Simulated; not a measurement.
# An extra electron or hole in a frame of liquid K2CO3 from 1100 K (108 atoms), part 3 of 4

Does an extra electron or hole in a frame of liquid K2CO3 from 1100 K (108 atoms) stay spread out, or do the atoms trap it?

Kohn-Sham DFT, PBE, PAW (set soft_2), plane waves.

The cell: 18 C, 54 O and 36 K. The network of bonds at the start is that of the classical potential that made the cell. Sampling is at Γ alone, for a cell whose shortest periodic width is 13 Å. The liquid is relaxed first.

So far. Step 2 (Single point at the start): The r.m.s. force at the start is 2.4 eV/Å. Step 3 (Relaxation): The relaxation converged after 79 steps, 22.3 eV below its start, with a largest force component of 0.019 eV/Å.

## (5) An extra electron, atoms held

The electron count changes by one with the atoms held: a vertical process, on a uniform background, with spin and a narrow Fermi–Dirac smearing. Its energy against the neutral cell hangs on the program's zero of potential.

input.yaml

```yaml
crystal:
  lattice:
    - [12.89176, 0.0, 0.0]
    - [0.0, 12.89176, 0.0]
    - [0.0, 0.0, 12.89176]
  atoms:
    [... the 108 atom lines of step 4 ...]
total_charge: -1
kpoints:
  mp_grid: { grid: [1, 1, 1] }
hamiltonian:
  xc: pbe
scf:
  occupations: { method: fermi_dirac, width: 0.01 }
  lower_state_search: "off"
output:
  forces: true
  stress: true
  populations: true
  dos:
    method: { smearing: { sigma: 0.08 } }
    de: 0.1
    projected: { site_lists: { C: [C], K: [K], O: [O] } }
  eigenvalues: true
  write_density: true
  write_potential: true
  volumetric_format: npy
magnetization:
  spin_polarized: true
  initial_magnetization: 1
```

Command:

```console
> dft run input.yaml --threads 4 --pin off --max-ram 8192MiB --backend cpu --events-out ev --progress --plain --runs-dir out
```

Numbers of over 12 decimals in the logs are rounded to 6 here.

What it wrote:

```text
[...]
Crystal: 108 atoms, lattice volume = 2142.578 Å³
Basis set: ecut = 420 eV, 41923 PW (Γ), exchange–correlation on 180×180×180 points (8 copies of the dense FFT grid, shifted against one another)
Bands: 469, of which v1, the nominal top of the filled ones, is band 361 counted from 1 (360 counted from 0)
Symmetry: 1 space group operations
[...]
k-points: 1
[...]
Starting moments: Σ|m| = 1 μB on 108 of 108 sites
[...]
SCF iter   1: F=—  HF=-90609.624193 eV  |F-HF|=—  |Δ(HF+E_count)|=         —  Δρ=3.09e-2 (↑3.09e-2 ↓3.09e-2)  dr2=1.23e2  dr2_m=6.58e-3  M=1.000 μB ∫|m|=1.007 μB  β_m=1.00  ethr=3.10e-3  ⟨swp⟩=6.0  Hψ=3672  notcnv=0  defer=174
[...]
spin=Collinear: Resta preconditioning applied to the charge; magnetization (m = ρ↑ − ρ↓) channel mixes plain (no charge-response kernel on spin).
SCF iter   2: F=—  HF=-90582.353798 eV  |F-HF|=—  |Δ(HF+E_count)|=         —  Δρ=1.97e-2 (↑1.97e-2 ↓1.97e-2)  dr2=4.71e1  dr2_m=1.70e-4  M=0.995 μB ∫|m|=1.019 μB  β_m=0.30  ethr=3.10e-3  ⟨swp⟩=2.0  Hψ=1632  notcnv=0  defer=206
[...]
SCF iter  15: F=—  HF=-90566.984066 eV  |F-HF|=—  |Δ(HF+E_count)|=   8.11e-5  Δρ=1.94e-5 (↑1.94e-5 ↓1.85e-5)  dr2=7.66e-6  dr2_m=6.05e-6  M=0.344 μB ∫|m|=0.349 μB  β_m=0.30  ethr=2.53e-9  ⟨swp⟩=4.0  Hψ=1378  notcnv=0  defer=206
[...]
spin-set hold released at iteration 15 (site moments' squared step at or under half its running peak, from the soft ceiling on): the magnetisation degrees of freedom join the quasi-Newton model from the next iteration; the mixer history was flushed
SCF iter  16: F=—  HF=-90566.984062 eV  |F-HF|=—  |Δ(HF+E_count)|=   4.76e-6  Δρ=1.05e-5 (↑1.05e-5 ↓9.29e-6)  dr2=5.66e-6  dr2_m=1.36e-6  M=0.356 μB ∫|m|=0.360 μB  β_m=0.54  ethr=1.06e-9  ⟨swp⟩=3.0  Hψ=1277  notcnv=0  defer=206
SCF iter  17: F=—  HF=-90566.984072 eV  |F-HF|=—  |Δ(HF+E_count)|=   9.98e-6  Δρ=6.22e-6 (↑6.22e-6 ↓4.53e-6)  dr2=2.82e-6  dr2_m=4.57e-7  M=0.353 μB ∫|m|=0.357 μB  β_m=0.75  ethr=7.85e-10  ⟨swp⟩=3.5  Hψ=1369  notcnv=0  defer=206
[...]
SCF iter  22: F=-90566.984084 eV  HF=-90566.984084 eV  |F-HF|=9.72e-9  |Δ(HF+E_count)|=   1.06e-7  Δρ=6.23e-7 (↑6.23e-7 ↓5.27e-7)  dr2=2.69e-8  dr2_m=1.18e-9  M=0.330 μB ∫|m|=0.333 μB  β_m=0.83  ethr=7.15e-12  ⟨swp⟩=6.5  Hψ=5983  notcnv=0
SCF iter  23: F=-90566.984084 eV  HF=-90566.984084 eV  |F-HF|=8.88e-10  |Δ(HF+E_count)|=   9.33e-9  Δρ=2.22e-7 (↑1.98e-7 ↓2.22e-7)  dr2=4.40e-9  dr2_m=1.80e-11  M=0.329 μB ∫|m|=0.333 μB  ethr=3.73e-12  ⟨swp⟩=6.0  Hψ=5656  notcnv=0
SCF 1 converged in 23 iterations: F = -90566.984084 eV  dr2 = 4.40e-9
[...]
SCF converged after 23 iterations
Magnetization: 0.3290 μB (360.6645 up, 360.3355 down)
Absolute magnetization: 0.3330 μB (∫|ρ↑−ρ↓|, with the PAW one-centre terms)
[...]
Per-site moments (μB) at R_I (Å): [(8.973908670479615e-5, 0.535426), (0.000358212, 0.535426), (0.000194448, 0.537734), (7.56902774334513e-5, 0.538912), (0.000165351, 0.535980), [...]
Free energy (F): -90566.984084 eV
[...]
Internal energy: -90566.971324 eV  (E = F + TS)
E sigma→0 (E₀):  -90566.977704 eV
Entropy (-TS):   -0.012760 eV (-0.118 meV/atom)
Fermi energy:    5.427670 eV
[...]
Σ components = -90566.984084   (vs F -90566.984084, Δ=0.00e0)
--- Forces (eV/Å), atoms counted from 1 ---
  atom   1  C     -0.07070724    -0.03518584    -0.01845701
  atom   2  O      0.07641852     0.02667803    -0.01496521
  atom   3  O      0.02379450     0.00067303    -0.00897075
  atom   4  O      0.02669871     0.02566644    -0.00409163
[...]
atom 108  K     -0.02416254    -0.00956329    -0.00411500
  max |Σ_I F_I| component: 3.23e-5 eV/Å
--- Stress (GPa, compression-positive) ---
       -0.845321       0.220926       0.212113
        0.220927      -0.849607      -0.012503
        0.212113      -0.012502      -0.571211
  P = ⅓ Tr σ = -0.7554 GPa (-7.554 kbar)
--- Band table (eV) ---
[...]
--- Löwdin populations: 108 sites ---
  site symbol       q [e]    m [muB]
     0      C      3.3590     0.0001
     1      O      6.6604     0.0009
     2      O      6.6746     0.0005
[...]
107      K      8.1714     0.0045
  spilling = 0.007909 (of n_electrons = 721.000000)
```

Run time: 2.8 min. Hardware: 4 threads of Arm Neoverse V1, shared host; peak memory 5 GiB.

An extra electron, atoms held: the energy stands 5.45 eV above that of the reference, with a moment of 0.33 μB. An odd electron should give 1 μB; this run ended with the carrier shared between both spins.

The levels nearest the highest filled one (over half full), pooled over k-points and spins:

```tsv
level less the highest filled one (eV)	occupation
-2.86	1
-2.83	1
-2.83	1
0	0.665
0.0137	0.335
0.616	0
0.676	0
0.855	0
```

## (6) An extra electron, atoms relaxed

The atoms now respond to the charge; the energy gained comes from screening by the atoms, from trapping if the charge localises, and from any strain left in the reference.

input.yaml, the sections that differ from step 5:

```yaml
output:
  forces: true
relax:
  f_tol: 0.05
  max_steps: 90
# crystal, total_charge, kpoints, hamiltonian, scf, magnetization: as in step 5
```

What it wrote:

```text
[...]
Crystal: 108 atoms, lattice volume = 2142.578 Å³
Basis set: ecut = 420 eV, 41923 PW (Γ), exchange–correlation on 180×180×180 points (8 copies of the dense FFT grid, shifted against one another)
Bands: 469, of which v1, the nominal top of the filled ones, is band 361 counted from 1 (360 counted from 0)
Symmetry: 1 space group operations
[...]
k-points: 1
[...]
Starting moments: Σ|m| = 1 μB on 108 of 108 sites
[...]
SCF iter   1: F=—  HF=-90609.624193 eV  |F-HF|=—  |Δ(HF+E_count)|=         —  Δρ=3.09e-2 (↑3.09e-2 ↓3.09e-2)  dr2=1.23e2  dr2_m=6.58e-3  M=1.000 μB ∫|m|=1.007 μB  β_m=1.00  ethr=3.10e-3  ⟨swp⟩=6.0  Hψ=3672  notcnv=0  defer=174
[...]
SCF iter  17: F=-90566.984076 eV  HF=-90566.984072 eV  |F-HF|=3.52e-6  |Δ(HF+E_count)|=   8.65e-6  Δρ=5.75e-6 (↑5.75e-6 ↓4.14e-6)  dr2=2.64e-6  dr2_m=3.72e-7  M=0.353 μB ∫|m|=0.357 μB  ethr=6.86e-10  ⟨swp⟩=1.0  Hψ=2315  notcnv=0
SCF 1 converged in 17 iterations: F = -90566.984076 eV  dr2 = 2.64e-6
[...]
relax step   1: F+E_penalty+E_count = -90566.98407550 eV  Δ(F+E_penalty+E_count) = +0.000e0 eV  max|allowed force component| = 1.031e-1 eV/Å  Δτ_max = 0.0000 Å  (17 SCF iters, dr2 threshold 6.25e-5 eV, accepted)
[... from here on, the SCF cycles and remarks between the steps are left out ...]
relax step   2: F+E_penalty+E_count = -90566.99209034 eV  Δ(F+E_penalty+E_count) = -8.015e-3 eV  max|allowed force component| = 3.896e-1 eV/Å  Δτ_max = 0.1932 Å  (16 SCF iters, accepted)
relax step   3: F+E_penalty+E_count = -90567.01848173 eV  Δ(F+E_penalty+E_count) = -2.639e-2 eV  max|allowed force component| = 4.771e-1 eV/Å  Δτ_max = 0.0398 Å  (10 SCF iters, dr2 threshold 9.49e-6 eV, accepted)
relax step   4: F+E_penalty+E_count = -90567.09791056 eV  Δ(F+E_penalty+E_count) = -7.943e-2 eV  max|allowed force component| = 1.880e-1 eV/Å  Δτ_max = 0.2000 Å  (7 SCF iters, dr2 threshold 1.00e-4 eV, accepted)
relax step   5: F+E_penalty+E_count = -90567.09297557 eV  Δ(F+E_penalty+E_count) = +4.935e-3 eV  max|allowed force component| = 2.167e-1 eV/Å  Δτ_max = 0.2000 Å  (8 SCF iters, dr2 threshold 5.48e-6 eV, rejected (line search))
relax step   6: F+E_penalty+E_count = -90567.13147433 eV  Δ(F+E_penalty+E_count) = -3.356e-2 eV  max|allowed force component| = 6.911e-2 eV/Å  Δτ_max = 0.1000 Å  (10 SCF iters, accepted)
relax step   7: F+E_penalty+E_count = -90567.13903354 eV  Δ(F+E_penalty+E_count) = -7.559e-3 eV  max|allowed force component| = 5.810e-2 eV/Å  Δτ_max = 0.1000 Å  (10 SCF iters, accepted)
relax step   8: F+E_penalty+E_count = -90567.12167585 eV  Δ(F+E_penalty+E_count) = +1.736e-2 eV  max|allowed force component| = 7.340e-2 eV/Å  Δτ_max = 0.1500 Å  (10 SCF iters, rejected (line search))
relax step   9: F+E_penalty+E_count = -90567.14258471 eV  Δ(F+E_penalty+E_count) = -3.551e-3 eV  max|allowed force component| = 1.521e-2 eV/Å  Δτ_max = 0.0408 Å  (9 SCF iters, accepted)
SCF converged after 9 iterations
Magnetization: 1.0000 μB (361.0000 up, 360.0000 down)
Absolute magnetization: 1.0088 μB (∫|ρ↑−ρ↓|, with the PAW one-centre terms)
[...]
Per-site moments (μB) at R_I (Å): [(3.6197464838141095e-5, 0.534884), (0.000312626, 0.534884), (0.000138293, 0.538045), (7.111734439810642e-5, 0.539128), (0.000501744, 0.535306), [...]
Free energy (F): -90567.142585 eV
[...]
Internal energy: -90567.142580 eV  (E = F + TS)
E sigma→0 (E₀):  -90567.142582 eV
Entropy (-TS):   -0.000005 eV (-0.000 meV/atom)
Fermi energy:    5.172629 eV
[...]
--- Forces (eV/Å), atoms counted from 1 ---
  atom   1  C      0.00379994     0.01521006    -0.00287042
  atom   2  O     -0.00105586     0.00012546    -0.00071537
  atom   3  O      0.00362386    -0.00260040    -0.00193870
  atom   4  O      0.00145407    -0.00530708    -0.00142577
  atom   5  C     -0.00747942    -0.00271383     0.00451248
  atom   6  O     -0.00405317    -0.00409271    -0.00816507
  atom   7  O     -0.00867918    -0.00553209     0.00397831
  atom   8  O     -0.00124277    -0.00267145    -0.01082059
  atom   9  C     -0.00484185     0.00514280     0.00277908
  atom  10  O     -0.00176185    -0.00307901    -0.00342075
  atom  11  O      0.00219704     0.00315086     0.00079348
  atom  12  O     -0.00164737     0.00673143    -0.00351433
  atom  13  C      0.00404153     0.00085682    -0.00021403
  atom  14  O      0.00041883     0.00526040     0.00547537
[...]
atom 107  K      0.00362524     0.00044503     0.00363129
  atom 108  K     -0.00209593    -0.00740608    -0.00262288
  max |Σ_I F_I| component: 1.30e-4 eV/Å
--- Relaxed structure (9 steps of the walk, 7 accepted, 0 SCFs on fresh bases) ---
  F+E_penalty+E_count = -90567.14258471 eV   max|allowed force component| = 1.521e-2 eV/Å
  atoms:
    - { symbol: C, position: [0.254689, 0.393728, 0.649049] }
    - { symbol: O, position: [0.164997, 0.348269, 0.646678] }
    - { symbol: O, position: [0.340757, 0.340699, 0.644913] }
    - { symbol: O, position: [0.260109, 0.494499, 0.658738] }
[...]
- { symbol: K, position: [0.255353, 0.193615, 0.760476] }
```

Elapsed: 9.3 min, on 4 threads; peak memory 4.9 GiB; 37 min of CPU time.

The relaxation converged after 9 steps, 0.159 eV below its start, with a largest force component of 0.015 eV/Å.

An extra electron, atoms relaxed: the energy stands 5.29 eV above that of the reference, with a moment of 1.00 μB.

## (7) An extra electron, levels at the relaxed geometry

A single point at the new geometry gives levels and spin density.

input.yaml

```yaml
crystal:
  lattice:
    - [12.89176, 0.0, 0.0]
    - [0.0, 12.89176, 0.0]
    - [0.0, 0.0, 12.89176]
  atoms:
    - { symbol: C, position: [0.25469, 0.39373, 0.64905] }
    - { symbol: O, position: [0.165, 0.34827, 0.64668] }
    - { symbol: O, position: [0.34076, 0.3407, 0.64491] }
    - { symbol: O, position: [0.26011, 0.4945, 0.65874] }
    - { symbol: C, position: [0.95526, 0.55211, 0.05561] }
    - { symbol: O, position: [0.00484, 0.62836, 0.09958] }
    [... 96 atom lines left out ...]
    - { symbol: K, position: [0.86475, 0.65526, 0.26196] }
    - { symbol: K, position: [0.03795, 0.74566, 0.92649] }
    - { symbol: K, position: [0.61639, 0.60142, 0.37979] }
    - { symbol: K, position: [0.29039, 0.21212, 0.1912] }
    - { symbol: K, position: [0.70915, 0.38107, 0.11239] }
    - { symbol: K, position: [0.25535, 0.19361, 0.76048] }
total_charge: -1
kpoints:
  mp_grid: { grid: [1, 1, 1] }
hamiltonian:
  xc: pbe
scf:
  occupations: { method: fermi_dirac, width: 0.01 }
  lower_state_search: "off"
output:
  forces: true
  stress: true
  populations: true
  dos:
    method: { smearing: { sigma: 0.08 } }
    de: 0.1
    projected: { site_lists: { C: [C], K: [K], O: [O] } }
  eigenvalues: true
  write_density: true
  write_potential: true
  volumetric_format: npy
magnetization:
  spin_polarized: true
  initial_magnetization: 1
```

What it wrote:

```text
[...]
Crystal: 108 atoms, lattice volume = 2142.578 Å³
Basis set: ecut = 420 eV, 41923 PW (Γ), exchange–correlation on 180×180×180 points (8 copies of the dense FFT grid, shifted against one another)
Bands: 469, of which v1, the nominal top of the filled ones, is band 361 counted from 1 (360 counted from 0)
Symmetry: 1 space group operations
[...]
k-points: 1
[...]
Starting moments: Σ|m| = 1 μB on 108 of 108 sites
[...]
SCF iter   1: F=—  HF=-90609.924742 eV  |F-HF|=—  |Δ(HF+E_count)|=         —  Δρ=3.09e-2 (↑3.09e-2 ↓3.09e-2)  dr2=1.24e2  dr2_m=2.11e-2  M=1.000 μB ∫|m|=1.022 μB  β_m=1.00  ethr=3.10e-3  ⟨swp⟩=6.0  Hψ=3668  notcnv=0  defer=174
[...]
SCF iter  11: F=—  HF=-90567.142135 eV  |F-HF|=—  |Δ(HF+E_count)|=   2.51e-4  Δρ=3.34e-5 (↑3.34e-5 ↓2.39e-5)  dr2=4.34e-5  dr2_m=1.05e-5  M=1.000 μB ∫|m|=1.008 μB  β_m=0.30  ethr=3.57e-8  ⟨swp⟩=2.5  Hψ=1384  notcnv=0  defer=202
[...]
spin-set hold released at iteration 11 (site moments contracting): the magnetisation degrees of freedom join the quasi-Newton model from the next iteration; the mixer history was flushed
SCF iter  12: F=—  HF=-90567.142672 eV  |F-HF|=—  |Δ(HF+E_count)|=   5.37e-4  Δρ=2.51e-5 (↑2.51e-5 ↓1.60e-5)  dr2=3.73e-5  dr2_m=5.98e-6  M=1.000 μB ∫|m|=1.008 μB  β_m=0.65  ethr=6.02e-9  ⟨swp⟩=2.5  Hψ=1561  notcnv=0  defer=202
[...]
SCF iter  17: F=-90567.142583 eV  HF=-90567.142583 eV  |F-HF|=2.36e-8  |Δ(HF+E_count)|=   5.11e-8  Δρ=6.31e-7 (↑6.31e-7 ↓6.14e-7)  dr2=5.09e-8  dr2_m=2.39e-10  M=1.000 μB ∫|m|=1.008 μB  ethr=1.39e-11  ⟨swp⟩=18.0  Hψ=8754  notcnv=0
SCF 1 converged in 17 iterations: F = -90567.142583 eV  dr2 = 5.09e-8
[...]
SCF converged after 17 iterations
Magnetization: 1.0000 μB (361.0000 up, 360.0000 down)
Absolute magnetization: 1.0088 μB (∫|ρ↑−ρ↓|, with the PAW one-centre terms)
[...]
Per-site moments (μB) at R_I (Å): [(3.62706956014321e-5, 0.534874), (0.000312202, 0.534874), (0.000138139, 0.538059), (7.111704589982687e-5, 0.539123), (0.000501893, 0.535295), [...]
Free energy (F): -90567.142583 eV
[...]
Internal energy: -90567.142578 eV  (E = F + TS)
E sigma→0 (E₀):  -90567.142581 eV
Entropy (-TS):   -0.000005 eV (-0.000 meV/atom)
Fermi energy:    5.172765 eV
[...]
--- Forces (eV/Å), atoms counted from 1 ---
  atom   1  C      0.00541633     0.01447635    -0.00329205
  atom   2  O     -0.00186026    -0.00021911    -0.00052061
  atom   3  O      0.00280795    -0.00225887    -0.00160461
  atom   4  O      0.00140161    -0.00488123    -0.00124723
  atom   5  C     -0.00921593    -0.00414238     0.00135419
  atom   6  O     -0.00201862    -0.00218827    -0.00731536
  atom   7  O     -0.00942821    -0.00658124     0.00507351
  atom   8  O     -0.00070016    -0.00215536    -0.00965437
  atom   9  C     -0.00635587     0.00350909     0.00414758
  atom  10  O     -0.00154604    -0.00371613    -0.00339260
  atom  11  O      0.00241350     0.00392886    -0.00001832
  atom  12  O     -0.00056454     0.00801080    -0.00410221
  atom  13  C      0.00831133     0.00035828    -0.00026031
  atom  14  O     -0.00186601     0.00557481     0.00515998
[...]
atom 107  K      0.00353210     0.00054966     0.00348354
  atom 108  K     -0.00200098    -0.00697215    -0.00277369
  max |Σ_I F_I| component: 1.01e-4 eV/Å
--- Stress (GPa, compression-positive) ---
       -0.982421       0.237237       0.179626
        0.237237      -0.864895      -0.039967
        0.179625      -0.039967      -0.713482
  P = ⅓ Tr σ = -0.8536 GPa (-8.536 kbar)
--- Band table (eV) ---
[...]
--- Löwdin populations: 108 sites ---
  site symbol       q [e]    m [muB]
     0      C      3.3573     0.0000
     1      O      6.6592     0.0007
     2      O      6.6744     0.0004
[...]
107      K      8.1592     0.0021
  spilling = 0.007976 (of n_electrons = 721.000000)
```

Elapsed: 2 min, on 4 threads; peak memory 5 GiB; 7.9 min of CPU time.

An extra electron, levels at the relaxed geometry: the energy stands 5.29 eV above that of the reference, with a moment of 1.00 μB.

The levels nearest the highest filled one (over half full), pooled over k-points and spins:

```tsv
level less the highest filled one (eV)	occupation
-2.48	1
-2.45	1
-2.45	1
0	1
0.217	0
0.731	0
0.836	0
1.11	0
```

Spin density in the bc plane at fractional x = 0.569, with atoms of C and O and K within 0.2 Å of it.

Ten even steps from '0' (-0.38 × 1e-4 e/Å³) to '9' (8.07 × 1e-4 e/Å³), each cell a mean:
```
000000000011110000011013410000000000
200000000000000000000035530000000000
920000000000000000000000000111100003
310000000024100000011000000111110001
000000000011000111111100000111111100
110000000000011111111100000011111111
210011001111111111111100001112233322
221023101111111111111000222223333332
321100011221111111110000122233333333
322111112222111111100000112233333333
322221111112221111100000112233344433
322221111111111111110000112233444433
322221111111111111111011122334433333
222221110000001111111000123444322222
222221100110000000100010124565310011
112111101210000000000110124676200001
000000000000002520000000124565101000
013310000011002730011111122332100000
013210000000000100111112222221111111
100000000000000011112222222221111111
110000000000000111122223333322111111
001110001111111111122333333322111100
001110000111111111122333332211000000
111110000111111111112221111110000000
```
Columns run along b (12.9 Å), rows up along c (12.9 Å). Atoms in or near the plane, at fractional coordinates: C at (0.96, 0.97), O at (0.02, 0.89), O at (0.42, 0.29), C at (0.65, 0.69), K at (0.09, 0.24), K at (0.66, 0.93), K at (0.14, 0.71).

## (8) Neutral at the geometry of the electron

The neutral cell at the new geometry gives the energy of that geometry without the charge.

input.yaml

```yaml
crystal:
  lattice:
    - [12.89176, 0.0, 0.0]
    - [0.0, 12.89176, 0.0]
    - [0.0, 0.0, 12.89176]
  atoms:
    [... the 108 atom lines of step 7 ...]
kpoints:
  mp_grid: { grid: [1, 1, 1] }
hamiltonian:
  xc: pbe
scf:
  occupations: { method: fixed }
output:
  forces: true
  stress: true
  populations: true
  dos:
    method: { smearing: { sigma: 0.08 } }
    de: 0.1
    projected: { site_lists: { C: [C], K: [K], O: [O] } }
  eigenvalues: true
```

What it wrote:

```text
[...]
Crystal: 108 atoms, lattice volume = 2142.578 Å³
Basis set: ecut = 420 eV, 41923 PW (Γ), exchange–correlation on 180×180×180 points (8 copies of the dense FFT grid, shifted against one another)
Bands: 468, of which v1, the nominal top of the filled ones, is band 360 counted from 1 (359 counted from 0)
Symmetry: 1 space group operations
[...]
k-points: 1
[...]
SCF iter   1: F=—  HF=-90572.041851 eV  |F-HF|=—  |Δ(HF+E_count)|=         —  Δρ=1.66e-3  dr2=1.32e-1  ethr=1.77e-3  ⟨swp⟩=5.0  Hψ=1633  notcnv=0  defer=106
[...]
SCF iter   9: F=—  HF=-90572.044551 eV  |F-HF|=—  |Δ(HF+E_count)|=   3.37e-8  Δρ=4.62e-6  dr2=4.22e-7  ethr=1.74e-10  ⟨swp⟩=3.0  Hψ=831  notcnv=0  defer=106
SCF iter  10: F=-90572.044551 eV  HF=-90572.044551 eV  |F-HF|=2.07e-9  |Δ(HF+E_count)|=   5.76e-8  Δρ=9.26e-7  dr2=2.49e-8  ethr=1.39e-11  ⟨swp⟩=16.0  Hψ=3198  notcnv=0
SCF 1 converged in 10 iterations: F = -90572.044551 eV  dr2 = 2.49e-8
[...]
SCF converged after 10 iterations
Free energy (F): -90572.044551 eV
[...]
Internal energy: -90572.044551 eV  (E = F + TS)
E sigma→0 (E₀):  -90572.044551 eV
Fermi energy:    2.770471 eV
[...]
Σ components = -90572.044551   (vs F -90572.044551, Δ=0.00e0)
--- Forces (eV/Å), atoms counted from 1 ---
  atom   1  C      0.07862680    -0.01508873    -0.00734311
  atom   2  O     -0.06722312    -0.01603008    -0.02275525
  atom   3  O     -0.03846837     0.01065829    -0.01357024
  atom   4  O     -0.03152274     0.03693507    -0.02203260
[...]
atom 108  K      0.02089359     0.03023617     0.00713710
  max |Σ_I F_I| component: 6.81e-5 eV/Å
--- Stress (GPa, compression-positive) ---
       -0.823043       0.209511       0.202687
        0.209511      -0.715854      -0.052683
        0.202687      -0.052682      -0.521914
  P = ⅓ Tr σ = -0.6869 GPa (-6.869 kbar)
--- Band table (eV) ---
[...]
--- Löwdin populations: 108 sites ---
  site symbol       q [e]
     0      C      3.3556
     1      O      6.6596
     2      O      6.6713
[...]
107      K      8.1557
  spilling = 0.007828 (of n_electrons = 720.000000)
```

The job ended after 47 s (4 threads; peak memory 2.9 GiB; 3.1 min of CPU time).

Neutral at the geometry of the electron: the energy stands 0.391 eV above that of the reference.

(Continued in part 4 of 4.)

[Logs are printed without paths, hosts, clocks, repeated set-up lines and the standing remarks that a program may print on its own settings, such as how far it seeks lower states.]

[Hosts, paths, dates, database ids (printed as entryN), source tags and the programs' standing remarks are cut or masked in the printed files.]
